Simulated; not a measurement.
## SnTeS monolayer, Janus: relaxing the cell for a phonon run

Aim: bring SnTeS monolayer, Janus to small forces and stress, as phonons need.

Main program and level: unnamed code; DFT LDA, scalar-relativistic, plane waves, PAW; PAW set soft_1.

Report form: the programs' logs are mostly left out.

## Step 1: The structure

The cell holds 3 atoms: 1 Sn, 1 S and 1 Te. Cell: a = 3.800 Å, b = 3.800 Å, c = 20.000 Å, α = 90.0°, β = 90.0°, γ = 120.0°. Vacuum lies along c.

## Step 2: Probe on a coarse mesh

First a cheap look: the gap decides the mesh and the occupations, the pressure tells how far the cell has to move.

The program solves this slab on a cell height of its own, 30.0 Å, in place of the one typed.

Contents of input.yaml:

```yaml
crystal:
  lattice:
    - [3.8, 0.0, 0.0]
    - [-1.9, 3.2909, 0.0]
    - [0.0, 0.0, 20.0]
  atoms:
    - { symbol: Sn, position: [0.0, 0.0, 0.5] }
    - { symbol: S, position: [0.333333, 0.666667, 0.575] }
    - { symbol: Te, position: [0.666667, 0.333333, 0.42] }
  periodic: [true, true, false]
kpoints:
  mp_grid: { grid: [6, 6, 1] }
hamiltonian:
  xc: lda
  pseudopotentials: { kind: paw, paw: { folder: soft_1 }, xc_functional: pbe }
scf:
  occupations: { method: gaussian, width: 0.1 }
output:
  forces: true
  stress: true
  eigenvalues: true
```

On the command line:

```
$ dft run input.yaml --threads 8 --pin off --max-ram 16384MiB --backend cpu --events-out ev --progress --plain --runs-dir out
```

It took 1.1 s on 8 threads of Arm Neoverse V2, shared host; peak memory 0.66 GiB; 6.4 s of CPU time.

Numbers from this step:

```yaml
gap_on_the_k_mesh: 0.2336 eV
direct_gap_on_mesh: 0.8263 eV
area_per_atom: 4.168 Å²
```

The coarse mesh shows a gap of 0.23 eV.

## Step 3: Rough relaxation

The start is far from rest, so a relaxation with loose tolerances brings it close first.

The program solves this slab on a cell height of its own, 30.0 Å, in place of the one typed.

input.yaml: that of step 2 with these lines changed.

```diff
@@ -21 +21,6 @@
   eigenvalues: true
+relax:
+  adjacent_minimum: "off"
+  f_tol: 0.05
+  max_steps: 80
+  cell: { stress_2d_tol: 0.02 }
```

The job ended after 7.7 s (8 threads; peak memory 0.71 GiB; 52 s of CPU time).

Relaxation path:

| step | energy less that of the first step (eV) | largest force component (eV/Å) | volume (Å³) |
| --- | --- | --- | --- |
| 1 | 0.0000 | 2.5705 | 375.16 |
| 2 | -0.2626 | 0.8403 | 379.02 |
| 3 | -0.2995 | 0.3480 | 373.53 |
| 4 | -0.3121 | 0.1534 | 374.35 |
| 5 | -0.3123 | 0.0411 | 376.44 |
| 6 | -0.3130 | 0.0099 | 374.60 |
| 7 | -0.3130 | 0.0021 | 374.34 |
| 8* | -0.3130 | 0.0021 | 374.34 |

Relaxation steps marked * repeat the geometry before them on a plane-wave basis chosen anew for their cell, so energy and pressure can jump there.

The run keeps the 6 symmetry operations that it works with, so distortions that break them were not tested.

| cell as run | before | after | change |
| --- | --- | --- | --- |
| a (Å) | 3.800 | 3.796 | -0.1 % |
| b (Å) | 3.800 | 3.796 | -0.1 % |

The atoms that moved most (Å, along periodic axes as changes of fractional coordinates times the final cell, across vacuum about the mean position):

| atom | dx | dy | dz | length |
| --- | --- | --- | --- | --- |
| Te3 | 0.000 | 0.000 | -0.153 | 0.153 |
| Sn1 | 0.000 | 0.000 | 0.124 | 0.124 |
| S2 | 0.000 | 0.000 | 0.029 | 0.029 |

The relaxed structure:

```
Sn S Te
1.0
     3.79582    0.00000    0.00000
    -1.89791    3.28727    0.00000
     0.00000    0.00000   30.00000
Sn S Te
1 1 1
Direct
  0.00000 0.00000 0.33745
  0.33333 0.66667 0.38430
  0.66667 0.33333 0.27491
```

Numbers from this step:

```
gap on the k-mesh : 0 eV
area per atom     : 4.159 Å²
```

The relaxation ends with a largest force component of 0.0021 eV/Å.

## Step 4: Bringing the structure to rest

The cell and atoms are relaxed, since residual forces and stress would shift the frequencies.

Contents of input.yaml:

```yaml
crystal:
  lattice:
    - [3.7958163121, 0.0, 0.0]
    - [-1.8979081561, 3.2872733544, 0.0]
    - [0.0, 0.0, 30.0]
  atoms:
    - { symbol: Sn, position: [0.0, 0.0, 0.3374536117] }
    - { symbol: S, position: [0.3333333333, 0.6666666667, 0.3843047026] }
    - { symbol: Te, position: [0.6666666667, 0.3333333333, 0.2749083524] }
  periodic: [true, true, false]
kpoints:
  mp_grid: { grid: [12, 12, 1] }
hamiltonian:
  xc: lda
  pseudopotentials: { kind: paw, paw: { folder: soft_1 }, xc_functional: pbe }
scf:
  occupations: { method: gaussian, width: 0.1 }
output:
  forces: true
  stress: true
  eigenvalues: true
  write_density: true
  write_potential: true
  elf: true
  volumetric_format: npy
relax:
  adjacent_minimum: "off"
  f_tol: 0.005
  max_steps: 80
  cell: { stress_2d_tol: 0.02 }
```

Run time: 12 s. Hardware: 8 threads; peak memory 0.87 GiB.

The steps of the relaxation:

| step | energy less that of the first step (eV) | largest force component (eV/Å) | volume (Å³) |
| --- | --- | --- | --- |
| 1 | 0.0000 | 0.0348 | 374.34 |
| 2 | -0.0002 | 0.0367 | 373.39 |
| 3 | -0.0003 | 0.0087 | 373.38 |
| 4 | -0.0003 | 0.0011 | 373.20 |
| 5* | -0.0003 | 0.0011 | 373.20 |

Relaxation steps marked * repeat the geometry before them on a plane-wave basis chosen anew for their cell, so energy and pressure can jump there.

The run keeps the 6 symmetry operations that it works with, so distortions that break them were not tested.

| cell as run | before | after | change |
| --- | --- | --- | --- |
| a (Å) | 3.796 | 3.790 | -0.2 % |
| b (Å) | 3.796 | 3.790 | -0.2 % |

The relaxed structure:

```cif
data_structure
_symmetry_space_group_name_H-M 'P 1'
_symmetry_Int_Tables_number 1
_cell_length_a 3.7901
_cell_length_b 3.7901
_cell_length_c 30.0000
_cell_angle_alpha 90.000
_cell_angle_beta 90.000
_cell_angle_gamma 120.000
_cell_volume 373.20
loop_
_atom_site_label
_atom_site_type_symbol
_atom_site_fract_x
_atom_site_fract_y
_atom_site_fract_z
_atom_site_occupancy
Sn1 Sn 0.00000 0.00000 0.33755 1
S2 S 0.33333 0.66667 0.38446 1
Te3 Te 0.66667 0.33333 0.27465 1
```

Numbers from this step:

- area per atom: 4.147 Å²

Electrostatic potential energy in the ac plane at fractional y = 0.333, with atoms of Te within 0.2 Å of it. With pseudopotentials it is smooth inside the atoms' cores, unlike the true potential.

Ten even steps from '_' (-14 eV) to '@' (0 eV), each cell a mean:
```
@@@@@@@@@@@@@@@@@@@@@@@@@@@@
@@@@@@@@@@@@@@@@@@@@@@@@@@@@
@@@@@@@@@@@@@@@@@@@@@@@@@@@@
@@@@@@@@@@@@@@@@@@@@@@@@@@@@
@@@@@@@@@@@@@@@@@@@@@@@@@@@@
@@@@@@@@@@@@@@@@@@@@@@@@@@@@
@@@@@@@@@@@@@@@@@@@@@@@@@@@@
@@@@@@@@@@@@@@@@@@@@@@@@@@@@
@@@@@@@@@@@@@@@@@@@@@@@@@@@@
@@@@@@@@@@@@@@@@@@@@@@@@@@@@
@@@@@@@@@@@@@@@@@@@@@@@@@@@@
@@@@@@@@@@@@@@@@@@@@@@@@@@@@
@@@@@@@@@@@@@@@@@@@@@@@@@@@@
@@@@@@@@@@@@@@@@@@@@@@@@@@@@
##**++++**##%%%%@@@@@@@@%%%%
==::..::--++**##%%%%%%####**
++++==++++++--::::::::::--==
++##%%%%**--____--++++____..
%%@@@@@@@@%%##**++++++**##%%
@@@@@@@@@@@@@@@@@@@@@@@@@@@@
@@@@@@@@@@@@@@@@@@@@@@@@@@@@
@@@@@@@@@@@@@@@@@@@@@@@@@@@@
@@@@@@@@@@@@@@@@@@@@@@@@@@@@
@@@@@@@@@@@@@@@@@@@@@@@@@@@@
```
Columns run along a (3.8 Å; values clipped at the 3rd and 97th percentile), rows up along c (30.0 Å). Atoms in or near the plane, at fractional coordinates: Te at (0.67, 0.27).

Valence density in the ac plane at fractional y = 0.333, with atoms of Te within 0.2 Å of it. It is the smooth field of the valence electrons, not physical close to the nuclei.

Ten steps, logarithmic in the rise over the least value, from '_' (0 e/Å³) to '@' (10 e/Å³), each cell a mean:
```
____________________________
____________________________
____________________________
____________________________
____________________________
____________________________
____________________________
____________________________
____________________________
____________________________
____________________________
____________________________
____________________________
____________________________
::::--::::....__________....
::------::::......____....::
::::::::::::--==++++++==--::
::......::--==**@@@@@@##++--
____________..::::::::::....
____________________________
____________________________
____________________________
____________________________
____________________________
```
Columns run along a (3.8 Å), rows up along c (30.0 Å). Atoms in or near the plane, at fractional coordinates: Te at (0.67, 0.27).

ELF in the ac plane at fractional y = 0.333, with atoms of Te within 0.2 Å of it. It is the smooth field of the valence electrons, not physical close to the nuclei.

Ten even steps from '_' (0.00) to '@' (0.74), each cell a mean:
```
____________________________
____________________________
____________________________
____________________________
____________________________
____________________________
____________________________
____________________________
____________________________
____________________________
____________________________
____________________________
____________________________
--======--::..____________..
%%@@@@@@%%**--..________::++
==++++++====::..........::--
++==----==******++++++******
##==::--**%%**==::....--**##
==..__..--**%%%%@@@@@@@@%%##
____________....::::::....__
____________________________
____________________________
____________________________
____________________________
```
Columns run along a (3.8 Å), rows up along c (30.0 Å). Atoms in or near the plane, at fractional coordinates: Te at (0.67, 0.27).

## Step 5: Tight relaxation

Phonons need a cell at rest on their own settings, so the relaxation is repeated with tight tolerances on forces and stress, using the mesh and the filling of the phonon run that follows.

input.yaml, the sections that differ from step 4:

```yaml
crystal:
  lattice:
    - [3.7900711182, 0.0, 0.0]
    - [-1.8950355591, 3.2822978705, 0.0]
    - [0.0, 0.0, 30.0]
  atoms:
    - { symbol: Sn, position: [0.0, 0.0, 0.337554596] }
    - { symbol: S, position: [0.3333333333, 0.6666666667, 0.3844643376] }
    - { symbol: Te, position: [0.6666666667, 0.3333333333, 0.2746477331] }
  periodic: [true, true, false]
scf:
  occupations: { method: methfessel_paxton, width: 0.2 }
relax:
  adjacent_minimum: "off"
  f_tol: 0.001
  max_steps: 60
  cell: { stress_2d_tol: 0.002 }
# kpoints, hamiltonian, output: as in step 4
```

Elapsed: 13 s, on 8 threads; peak memory 0.86 GiB.

Little changed from the start: no atom moved by 0.005 Å and no cell edge by 0.1 %.

Numbers from this step:

```
area per atom : 4.141 Å²
```

Electrostatic potential energy in the ac plane at fractional y = 0.000, with atoms of Sn within 0.2 Å of it. With pseudopotentials it is smooth inside the atoms' cores, unlike the true potential.

Ten even steps from '0' (-13 eV) to '9' (0 eV), each cell a mean:
```
99999999999999
99999999999999
99999999999999
99999999999999
99999999999999
99999999999999
99999999999999
99999999999999
99999999999999
99999999999999
99999999999999
99999999999999
99999999999999
99999999999999
66677665677766
42002566641003
21124555553211
88775321246778
99998888888999
99999999999999
99999999999999
99999999999999
99999999999999
99999999999999
```
Columns run along a (3.8 Å; values clipped at the 3rd and 97th percentile), rows up along c (30.0 Å). Atoms in or near the plane, at fractional coordinates: Sn at (0.00, 0.34).

Valence density in the ac plane at fractional y = 0.000, with atoms of Sn within 0.2 Å of it. It is the smooth field of the valence electrons, not physical close to the nuclei.

Ten steps, logarithmic in the rise over the least value, from '_' (0.00 × 1e0 e/Å³) to '@' (6.85 × 1e0 e/Å³), each cell a mean:
```
____________________________
____________________________
____________________________
____________________________
____________________________
____________________________
____________________________
____________________________
____________________________
____________________________
____________________________
____________________________
____________________________
____________________________
......::::::------::::::....
@@@@##++----::::::----**%%@@
####++==----::::::----==**##
......::::----------::::....
__________..........________
____________________________
____________________________
____________________________
____________________________
____________________________
```
Columns run along a (3.8 Å), rows up along c (30.0 Å). Atoms in or near the plane, at fractional coordinates: Sn at (0.00, 0.34).

ELF in the ac plane at fractional y = 0.000, with atoms of Sn within 0.2 Å of it. It is the smooth field of the valence electrons, not physical close to the nuclei.

Ten even steps from '_' (0.00) to '@' (0.72), each cell a mean:
```
____________________________
____________________________
____________________________
____________________________
____________________________
____________________________
____________________________
____________________________
____________________________
____________________________
____________________________
____________________________
____________________________
________::--==++==--..______
....::==**%%@@@@@@%%**--::..
....::--==============--::..
::::--==++**++++++**++==--::
....::++##%%%%%%%%%%##==::..
______::==++**##**++--..____
____________________________
____________________________
____________________________
____________________________
____________________________
```
Columns run along a (3.8 Å), rows up along c (30.0 Å). Atoms in or near the plane, at fractional coordinates: Sn at (0.00, 0.34).

The largest force component left is 0.37 meV/Å, within the tolerances set.

## Step 6: Summary of results

| Item | Value |
| --- | --- |
| space group after relaxation (within 0.01 Å) | P3m1 |
| lattice constant a | 3.788 Å |
| lattice constant b | 3.788 Å |
| area per atom | 4.14 Å² |

The largest force component left is 0.37 meV/Å, within the tolerances set. The relaxation keeps the symmetry of its start, so it says nothing on stability against lower symmetry. Spin-orbit coupling is left out, which can matter for the heavy elements here. The PAW files were made for PBE and serve the other functionals too. The starting cell was built on a prototype and not taken from a measurement.

[Logs are printed without paths, hosts, clocks, repeated set-up lines and the standing remarks that a program may print on its own settings, such as how far it seeks lower states.]

[Hosts, paths, dates, database ids (printed as entryN), source tags and the programs' standing remarks are cut or masked in the printed files.]
